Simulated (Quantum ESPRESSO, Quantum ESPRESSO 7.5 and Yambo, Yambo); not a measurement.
# Quasiparticle gap of TeWS (2H monolayer (Janus)) in Yambo

Aim: the G0W0 gap of TeWS (2H monolayer (Janus)) on PBE with spin-orbit coupling, step by step.

Method: PBE and many-body steps on it, plane waves, in Quantum ESPRESSO 7.5 and Yambo 5.3.0.

### 1. Starting point

The cell holds 3 atoms: 1 W, 1 S and 1 Te. Cell: a = 3.368 Å, b = 3.368 Å, c = 16.000 Å, α = 90.0°, β = 90.0°, γ = 120.0°. Vacuum lies along c.

The structure was relaxed with PBE. The runs that relaxed it are not among those shown.

### 2. Ground state

This step: Quantum ESPRESSO 7.5; DFT, PBE with spin-orbit coupling, plane waves, norm-conserving pseudopotentials.

The ground-state density comes first.

Input file pw.in:

```
&control
  calculation = 'scf'
  prefix = 'x'
  outdir = 'o'
  pseudo_dir = 'pseudo'
/
&system
  ibrav = 0
  nat = 3
  ntyp = 3
  ecutwfc = 88.0
  nbnd = 54
  force_symmorphic = .true.
  noncolin = .true.
  lspinorb = .true.
/
&electrons
  conv_thr = 1e-10
  electron_maxstep = 80
  mixing_beta = 0.5
/
ATOMIC_SPECIES
  W 183.84 W.upf
  S 32.06 S.upf
  Te 127.6 Te.upf
CELL_PARAMETERS angstrom
  3.3682708720 -0.0000000000 0.0000000000
  -1.6841354360 2.9170081420 0.0000000000
  0.0000000000 0.0000000000 16.0000000000
ATOMIC_POSITIONS crystal
  W 0.3333333333 0.6666666667 0.5091082976
  S 0.6666666667 0.3333333333 0.6015853731
  Te 0.6666666667 0.3333333333 0.3893063293
K_POINTS automatic
  12 12 1 0 0 0
```

Started as:

```console
$ OMP_NUM_THREADS=1 mpirun -n 4 pw.x -nk 4 -in pw.in > pw.out
```

Log:

```text
Program PWSCF v.7.5 starts

     This program is part of the open-source Quantum ESPRESSO suite
     for quantum simulation of materials; please cite
         "P. Giannozzi et al., J. Phys.:Condens. Matter 21 395502 (2009);
         "P. Giannozzi et al., J. Phys.:Condens. Matter 29 465901 (2017);
         "P. Giannozzi et al., J. Chem. Phys. 152 154105 (2020);
     in publications or presentations arising from this work. More details at
     Message from routine setup:
     using ibrav=0 with symmetry is DISCOURAGED, use correct ibrav instead

     G-vector sticks info

     bravais-lattice index     =            0
     lattice parameter (alat)  =       6.3651  a.u.
     unit-cell volume          =    1060.8677 (a.u.)^3
     number of atoms/cell      =            3
     number of atomic types    =            3
     number of electrons       =        44.00
     number of Kohn-Sham states=           54
     kinetic-energy cutoff     =      88.0000  Ry
     charge density cutoff     =     352.0000  Ry
     scf convergence threshold =      1.0E-10
     mixing beta               =       0.5000
     number of iterations used =            8  plain     mixing
     Exchange-correlation= PBE
                           (   1   4   3   4   0   0   0)
     Non magnetic calculation with spin-orbit

     celldm(1)=   6.365109  celldm(2)=   0.000000  celldm(3)=   0.000000
     celldm(4)=   0.000000  celldm(5)=   0.000000  celldm(6)=   0.000000

     crystal axes: (cart. coord. in units of alat)
               a(1) = (   1.000000  -0.000000   0.000000 )
               a(2) = (  -0.500000   0.866025   0.000000 )
               a(3) = (   0.000000   0.000000   4.750212 )

     reciprocal axes: (cart. coord. in units 2 pi/alat)
               b(1) = (  1.000000  0.577350 -0.000000 )
               b(2) = (  0.000000  1.154701 -0.000000 )
               b(3) = ( -0.000000 -0.000000  0.210517 )
     Pseudo is Norm-conserving + core correction, Zval = 14.0
     Generated using ONCVPSP code by D. R. Hamann
     Using radial grid of 1396 points, 14 beta functions with:
     Pseudo is Norm-conserving + core correction, Zval =  6.0
     Generated using ONCVPSP code by D. R. Hamann
     Using radial grid of 1146 points, 10 beta functions with:
     Pseudo is Norm-conserving + core correction, Zval = 24.0
     Generated using ONCVPSP code by D. R. Hamann
     Using radial grid of 1324 points, 10 beta functions with:
     W                14.00   183.84000     W ( 1.00)
     S                 6.00    32.06000     S ( 1.00)
     Te               24.00   127.60000     Te( 1.00)

      6 Sym. Ops. (no inversion) found

   Cartesian axes

     site n.     atom                  positions (alat units)
         1        W      tau(   1) = (  -0.0000000   0.5773503   2.4183722  )
         2        S      tau(   2) = (   0.5000000   0.2886751   2.8576579  )
         3        Te     tau(   3) = (   0.5000000   0.2886751   1.8492875  )

     number of k points=    19
                       cart. coord. in units 2pi/alat
        k(    1) = (   0.0000000   0.0000000   0.0000000), wk =   0.0069444
        k(    2) = (   0.0000000   0.0962250   0.0000000), wk =   0.0416667
        k(    3) = (   0.0000000   0.1924501   0.0000000), wk =   0.0416667
        k(    4) = (   0.0000000   0.2886751   0.0000000), wk =   0.0416667
        k(    5) = (   0.0000000   0.3849002   0.0000000), wk =   0.0416667
        k(    6) = (   0.0000000   0.4811252   0.0000000), wk =   0.0416667
        k(    7) = (   0.0000000  -0.5773503   0.0000000), wk =   0.0208333
        k(    8) = (   0.0833333   0.1443376   0.0000000), wk =   0.0416667
        k(    9) = (   0.0833333   0.2405626   0.0000000), wk =   0.0833333
        k(   10) = (   0.0833333   0.3367877   0.0000000), wk =   0.0833333
     [... 7 further rows ...]
        k(   18) = (   0.2500000   0.5292377   0.0000000), wk =   0.0833333
        k(   19) = (   0.3333333   0.5773503   0.0000000), wk =   0.0138889

     Dense  grid:   118015 G-vectors     FFT dimensions: (  40,  40, 192)

     Initial potential from superposition of free atoms

     starting charge      43.9992, renormalised to      44.0000
     Starting wfcs are   54 randomized atomic wfcs

     per-process dynamical memory:   295.8 Mb

     Self-consistent Calculation

     iteration #  1     ecut=    88.00 Ry     beta= 0.50

     Threshold (ethr) on eigenvalues was too large:
     Diagonalizing with lowered threshold

     total energy              =    -736.28646284 Ry
     estimated scf accuracy    <       0.19232459 Ry

     iteration #  2     ecut=    88.00 Ry     beta= 0.50

     total energy              =    -736.20780605 Ry
     estimated scf accuracy    <       1.46375283 Ry

     iteration #  3     ecut=    88.00 Ry     beta= 0.50

     total energy              =    -736.37381500 Ry
     estimated scf accuracy    <       0.01328288 Ry

     iteration #  4     ecut=    88.00 Ry     beta= 0.50

     total energy              =    -736.37493284 Ry
     estimated scf accuracy    <       0.00171712 Ry

     iteration #  5     ecut=    88.00 Ry     beta= 0.50

     total energy              =    -736.37514507 Ry
     estimated scf accuracy    <       0.00172294 Ry

     iteration #  6     ecut=    88.00 Ry     beta= 0.50

     total energy              =    -736.37539578 Ry
     estimated scf accuracy    <       0.00003495 Ry

     iteration #  7     ecut=    88.00 Ry     beta= 0.50

     total energy              =    -736.37540264 Ry
     estimated scf accuracy    <       0.00000227 Ry

     iteration #  8     ecut=    88.00 Ry     beta= 0.50

     total energy              =    -736.37540315 Ry
     estimated scf accuracy    <       0.00000016 Ry

     iteration #  9     ecut=    88.00 Ry     beta= 0.50

     total energy              =    -736.37540319 Ry
     estimated scf accuracy    <          8.1E-09 Ry

     iteration # 10     ecut=    88.00 Ry     beta= 0.50

     total energy              =    -736.37540319 Ry
     estimated scf accuracy    <          6.1E-10 Ry

     iteration # 11     ecut=    88.00 Ry     beta= 0.50

     End of self-consistent calculation

          k = 0.0000 0.0000 0.0000 ( 14851 PWs)   bands (ev):

  -157.0015-157.0015-113.8209-113.8209-104.1362-104.1362-104.0929-104.0929
   -71.5652 -71.5652 -42.9609 -42.9609 -35.3346 -35.3346 -35.2776 -35.2776
   -33.8872 -33.8872 -33.8435 -33.8435 -33.8181 -33.8181 -33.2093 -33.2093
   -33.1028 -33.1028 -11.7204 -11.7204 -10.3540 -10.3540  -3.6796  -3.6796
    -0.6454  -0.6454  -0.5070  -0.5070  -0.3568  -0.3568   1.3251   1.3251
     1.5449   1.5449   2.4438   2.4438   4.9826   4.9826   5.0342   5.0342
     5.6290   5.6290   6.1528   6.1528   6.3036   6.3036

          k = 0.0000 0.0962 0.0000 ( 14845 PWs)   bands (ev):

  -157.0015-157.0015-113.8209-113.8209-104.1362-104.1362-104.0929-104.0929
   -71.5647 -71.5647 -42.9635 -42.9627 -35.3340 -35.3340 -35.2789 -35.2769
   -33.8890 -33.8837 -33.8441 -33.8440 -33.8189 -33.8168 -33.2131 -33.2051
   -33.1127 -33.1124 -11.6318 -11.6149 -10.2889 -10.2867  -3.5749  -3.5480
    -0.9278  -0.9277  -0.5519  -0.5056  -0.3139  -0.1437   1.0293   1.2772
     1.3949   1.4432   2.3497   2.4192   4.7851   4.9388   5.0620   5.1459
     5.2184   5.2866   5.9472   5.9877   6.3845   6.4030

          k = 0.0000 0.1925 0.0000 ( 14839 PWs)   bands (ev):

  -157.0015-157.0015-113.8210-113.8210-104.1363-104.1363-104.0929-104.0929
   -71.5634 -71.5634 -42.9699 -42.9684 -35.3321 -35.3321 -35.2806 -35.2770
   -33.8889 -33.8792 -33.8458 -33.8452 -33.8192 -33.8153 -33.2190 -33.2029
   -33.1380 -33.1353 -11.3701 -11.3330 -10.0904 -10.0862  -3.2587  -3.2080
    -1.5045  -1.4765  -0.5123  -0.4951  -0.3970  -0.1716   0.4776   0.9096
     1.1556   1.2813   2.0836   2.1559   4.2945   4.3832   4.8084   4.9345
     5.1061   5.1424   5.8928   5.9333   6.7592   6.7755

          k = 0.0000 0.2887 0.0000 ( 14812 PWs)   bands (ev):

     [... further k-points ...]

     highest occupied, lowest unoccupied level (ev):     2.4438    3.5953

!    total energy              =    -736.37540319 Ry
     estimated scf accuracy    <          8.7E-11 Ry

     The total energy is the sum of the following terms:
     one-electron contribution =   -2175.10548559 Ry
     hartree contribution      =    1068.31379454 Ry
     xc contribution           =    -113.36319023 Ry
     ewald contribution        =     483.77947808 Ry

     convergence has been achieved in  11 iterations

     XML data file, charge density, pseudopotentials, collected wavefunctions

=------------------------------------------------------------------------------=
   JOB DONE.
=------------------------------------------------------------------------------=
```

Elapsed: 2.7 min, on 4 MPI ranks of Arm Neoverse V2, shared host; peak memory 1.9 GiB.

This step gave:

```yaml
total_energy: -10018.8978 eV
gap: 1.151 eV
k_of_the_valence_top: 0, 0, 0
k_of_the_conduction_bottom: 0.3333, 0.3333, 0
least_direct_gap: 1.284 eV
```

The gap is indirect, with the least direct gap 0.13 eV higher.

### 3. Bands along the symmetry lines

Levels along a band path, at the cheap level, show where the edges lie and whether the meshes to come will hold them.

Input file pw.in:

```
&control
  calculation = 'bands'
  prefix = 'x'
  outdir = 'o'
  pseudo_dir = 'pseudo'
/
&system
  ibrav = 0
  nat = 3
  ntyp = 3
  ecutwfc = 88.0
  nbnd = 56
  force_symmorphic = .true.
  noncolin = .true.
  lspinorb = .true.
/
&electrons
  conv_thr = 1e-9
  electron_maxstep = 80
  diago_full_acc = .true.
  diago_thr_init = 5e-6
/
ATOMIC_SPECIES
  W 183.84 W.upf
  S 32.06 S.upf
  Te 127.6 Te.upf
CELL_PARAMETERS angstrom
  3.3682708720 -0.0000000000 0.0000000000
  -1.6841354360 2.9170081420 0.0000000000
  0.0000000000 0.0000000000 16.0000000000
ATOMIC_POSITIONS crystal
  W 0.3333333333 0.6666666667 0.5091082976
  S 0.6666666667 0.3333333333 0.6015853731
  Te 0.6666666667 0.3333333333 0.3893063293
K_POINTS crystal
  25
  0.00000000 0.00000000 0.00000000 1
  0.06250000 0.00000000 0.00000000 1
  0.12500000 0.00000000 0.00000000 1
  0.18750000 0.00000000 0.00000000 1
  0.25000000 0.00000000 0.00000000 1
  0.31250000 0.00000000 0.00000000 1
  0.37500000 0.00000000 0.00000000 1
  0.43750000 0.00000000 0.00000000 1
  0.50000000 0.00000000 0.00000000 1
  0.47916667 0.04166667 0.00000000 1
  0.45833333 0.08333333 0.00000000 1
  0.43750000 0.12500000 0.00000000 1
  0.41666666 0.16666666 0.00000000 1
  0.39583333 0.20833333 0.00000000 1
  0.37500000 0.25000000 0.00000000 1
  0.35416666 0.29166666 0.00000000 1
  0.33333333 0.33333333 0.00000000 1
  0.29166666 0.29166666 0.00000000 1
  0.25000000 0.25000000 0.00000000 1
  0.20833333 0.20833333 0.00000000 1
  0.16666666 0.16666666 0.00000000 1
  0.12500000 0.12500000 0.00000000 1
  0.08333333 0.08333333 0.00000000 1
  0.04166667 0.04166667 0.00000000 1
  0.00000000 0.00000000 0.00000000 1
```

Log:

```text
[banner, memory and clock lines left out]
Program PWSCF v.7.5 starts

     Atomic positions and unit cell read from directory:
     o/x.save/

     Message from routine setup:
     using ibrav=0 with symmetry is DISCOURAGED, use correct ibrav instead

     G-vector sticks info

     bravais-lattice index     =            0
     lattice parameter (alat)  =       6.3651  a.u.
     unit-cell volume          =    1060.8677 (a.u.)^3
     number of atoms/cell      =            3
     number of atomic types    =            3
     number of electrons       =        44.00
     number of Kohn-Sham states=           56
     kinetic-energy cutoff     =      88.0000  Ry
     charge density cutoff     =     352.0000  Ry
     Exchange-correlation= PBE
                           (   1   4   3   4   0   0   0)
     Non magnetic calculation with spin-orbit

     celldm(1)=   6.365109  celldm(2)=   0.000000  celldm(3)=   0.000000
     celldm(4)=   0.000000  celldm(5)=   0.000000  celldm(6)=   0.000000

     crystal axes: (cart. coord. in units of alat)
               a(1) = (   1.000000  -0.000000   0.000000 )
               a(2) = (  -0.500000   0.866025   0.000000 )
               a(3) = (   0.000000   0.000000   4.750212 )

     reciprocal axes: (cart. coord. in units 2 pi/alat)
               b(1) = (  1.000000  0.577350 -0.000000 )
               b(2) = (  0.000000  1.154701 -0.000000 )
               b(3) = ( -0.000000 -0.000000  0.210517 )
     Pseudo is Norm-conserving + core correction, Zval = 14.0
     Generated using ONCVPSP code by D. R. Hamann
     Using radial grid of 1396 points, 14 beta functions with:
     Pseudo is Norm-conserving + core correction, Zval =  6.0
     Generated using ONCVPSP code by D. R. Hamann
     Using radial grid of 1146 points, 10 beta functions with:
     Pseudo is Norm-conserving + core correction, Zval = 24.0
     Generated using ONCVPSP code by D. R. Hamann
     Using radial grid of 1324 points, 10 beta functions with:
     W                14.00   183.84000     W ( 1.00)
     S                 6.00    32.06000     S ( 1.00)
     Te               24.00   127.60000     Te( 1.00)

      6 Sym. Ops. (no inversion) found

   Cartesian axes

     site n.     atom                  positions (alat units)
         1        W      tau(   1) = (  -0.0000000   0.5773503   2.4183722  )
         2        S      tau(   2) = (   0.5000000   0.2886751   2.8576579  )
         3        Te     tau(   3) = (   0.5000000   0.2886751   1.8492875  )

     number of k points=    25
                       cart. coord. in units 2pi/alat
        k(    1) = (   0.0000000   0.0000000   0.0000000), wk =   0.0400000
        k(    2) = (   0.0625000   0.0360844   0.0000000), wk =   0.0400000
        k(    3) = (   0.1250000   0.0721688   0.0000000), wk =   0.0400000
[...]
[... 13 further rows ...]
        k(   24) = (   0.0416667   0.0721688   0.0000000), wk =   0.0400000
        k(   25) = (   0.0000000   0.0000000   0.0000000), wk =   0.0400000

     Dense  grid:   118015 G-vectors     FFT dimensions: (  40,  40, 192)

     The potential is recalculated from file :
     o/x.save/charge-density

     Starting wfcs are   54 randomized atomic wfcs +    2 random wfcs

     Band Structure Calculation

     End of band structure calculation

          k = 0.0000 0.0000 0.0000 ( 14851 PWs)   bands (ev):

  -157.0015-157.0015-113.8208-113.8208-104.1361-104.1361-104.0928-104.0928
   -71.5651 -71.5651 -42.9608 -42.9608 -35.3345 -35.3345 -35.2775 -35.2775
   -33.8871 -33.8871 -33.8434 -33.8434 -33.8180 -33.8180 -33.2092 -33.2092
   -33.1027 -33.1027 -11.7204 -11.7204 -10.3539 -10.3539  -3.6796  -3.6796
[...]
k = 0.0625 0.0361 0.0000 ( 14869 PWs)   bands (ev):

  -157.0015-157.0015-113.8208-113.8208-104.1361-104.1361-104.0928-104.0928
[...]
k = 0.1250 0.0722 0.0000 ( 14841 PWs)   bands (ev):

  -157.0015-157.0015-113.8209-113.8209-104.1361-104.1361-104.0928-104.0928
[...]
k = 0.0417 0.0722 0.0000 ( 14841 PWs)   bands (ev):

  -157.0015-157.0015-113.8208-113.8208-104.1361-104.1361-104.0928-104.0928
[...]
k = 0.0000 0.0000 0.0000 ( 14851 PWs)   bands (ev):

  -157.0015-157.0015-113.8208-113.8208-104.1361-104.1361-104.0928-104.0928
[...]
1.5450   1.5450   2.4438   2.4438   4.9827   4.9827   5.0343   5.0343
     5.6291   5.6291   6.1528   6.1528   6.3036   6.3036   7.4241   7.4249

     XML data file, pseudopotentials, collected wavefunctions
```

Run time: 64 s. Hardware: 4 MPI ranks; peak memory 1.1 GiB.

This step gave:

| Property | Result |
| --- | --- |
| gap | 1.152 eV |
| k of the valence top | 0, 0, 0 |
| k of the conduction bottom | 0.3333, 0.3333, 0 |
| least direct gap | 1.284 eV |

The gap is 1.152 eV, as in the run before at this level.

The electronic bands at the labelled points (eV, zero at the top of the highest filled band):

| point | band 41 | band 42 | band 43 | band 44 | band 45 | band 46 | band 47 | band 48 |
| --- | --- | --- | --- | --- | --- | --- | --- | --- |
| Γ | -0.90 | -0.90 | 0.00 | 0.00 | 2.54 | 2.54 | 2.59 | 2.59 |
| halfway | -1.29 | -1.18 | -0.80 | -0.74 | 1.37 | 1.61 | 2.20 | 2.21 |
| M | -1.08 | -1.08 | -0.77 | -0.77 | 1.87 | 1.87 | 2.16 | 2.16 |
| halfway | -2.21 | -2.16 | -0.65 | -0.32 | 1.54 | 1.72 | 2.27 | 2.55 |
| K | -2.32 | -2.25 | -0.56 | -0.13 | 1.15 | 1.18 | 2.36 | 2.37 |
| halfway | -1.81 | -1.60 | -0.70 | -0.47 | 1.20 | 1.32 | 1.98 | 2.16 |
| Γ | -0.90 | -0.90 | 0.00 | 0.00 | 2.54 | 2.54 | 2.59 | 2.59 |

(Continued in part 2 of 3.)

[Paths, hosts, dates, memory and timing lines, banners, echoed tables and standing remarks are left out of the program output.]

[Logs are printed without paths, hosts, clocks, repeated set-up lines and the standing remarks that a program may print on its own settings, such as how far it seeks lower states.]

[Runs of the session that timed out or met a known fault of the program may be left out.]

[Hosts, paths, dates, database ids (printed as entryN), source tags and the programs' standing remarks are cut or masked in the printed files.]
